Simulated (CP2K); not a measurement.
Consider 3-fluoropyridine at its PBE geometry (Å).

```xyz
11

F     2.5879    0.2716    0.0212
C     1.2385    0.0561    0.0069
C     0.3670    1.1375    0.0397
C    -0.9989    0.8450    0.0259
C    -1.4062   -0.4916   -0.0260
N    -0.5536   -1.5313   -0.0614
C     0.7614   -1.2536   -0.0409
H     0.7476    2.1572    0.0751
H    -1.7377    1.6453    0.0560
H    -2.4681   -0.7449   -0.0373
H     1.4620   -2.0913   -0.0592
```

Method: CP2K XAS_TDP, all-electron GAPW, PBEh(45%), aug-cc-pVDZ, TDA, no relativity.

Q: Predict the bright core excitations at the C K edge.

Leading lines: C2 283.59 eV, C3 281.33 eV, C4 281.43 eV, C5 281.83 eV and C7 281.78 eV. The leading line of an atom is its first one with 35 % of the strongest within 2.5 eV of its lowest line over the strength cut. 

The first six lines of each atom with a strength over 0.0015:

```
                     atom  energy (eV)  states  strength, one atom
 C2 (bonded to 2 C and F)       283.59       1              0.0587
                                286.13       1              0.0472
                                288.57       1              0.0022
                                289.33       1              0.0050
                                289.58       1              0.0029
                                290.17       1              0.0047
 C3 (bonded to 2 C and H)       281.33       1              0.0521
                                284.89       1              0.0128
                                285.86       1              0.0018
                                286.10       1              0.0029
                                286.63       2              0.0033
                                287.57       1              0.0070
 C4 (bonded to 2 C and H)       281.43       1              0.0511
                                284.57       1              0.0122
                                285.83       1              0.0020
                                286.28       1              0.0050
                                286.88       1              0.0026
                                287.41       1              0.0069
C5 (bonded to C, N and H)       281.83       1              0.0551
                                285.29       1              0.0112
                                286.31       1              0.0033
                                286.92       1              0.0021
                                287.06       1              0.0019
                                287.92       1              0.0058
C7 (bonded to C, N and H)       281.78       1              0.0523
                                283.93       1              0.0020
                                285.65       1              0.0126
                                286.31       1              0.0054
                                287.11       1              0.0025
                                287.26       1              0.0020
```

Lines are vertical, at one geometry, with no vibrational structure. Without a correction of the core level, line positions, and the gaps between valence and Rydberg lines, follow the share of exact exchange. At this level such K lines come out 3 to 6 eV under measured ones. These values hold no scalar relativity, about 0.1 eV for C 1s. Rydberg lines, and the discretised continuum above threshold, depend on the basis and the box.

Run time: 1.9 min on 2 threads of Arm Neoverse V1, shared host (CP2K, core-level spectrum, PBEh(45%), all-electron, C5H4FN, 11 atoms, basis aug-cc-pVDZ).

[Banner, clock and machine lines of the logs are left out without a mark of their own.]

[Logs are printed without paths, hosts, clocks, repeated set-up lines and the standing remarks that a program may print on its own settings, such as how far it seeks lower states.]

[Hosts, paths, dates, database ids (printed as entryN), source tags and the programs' standing remarks are cut or masked in the printed files.]
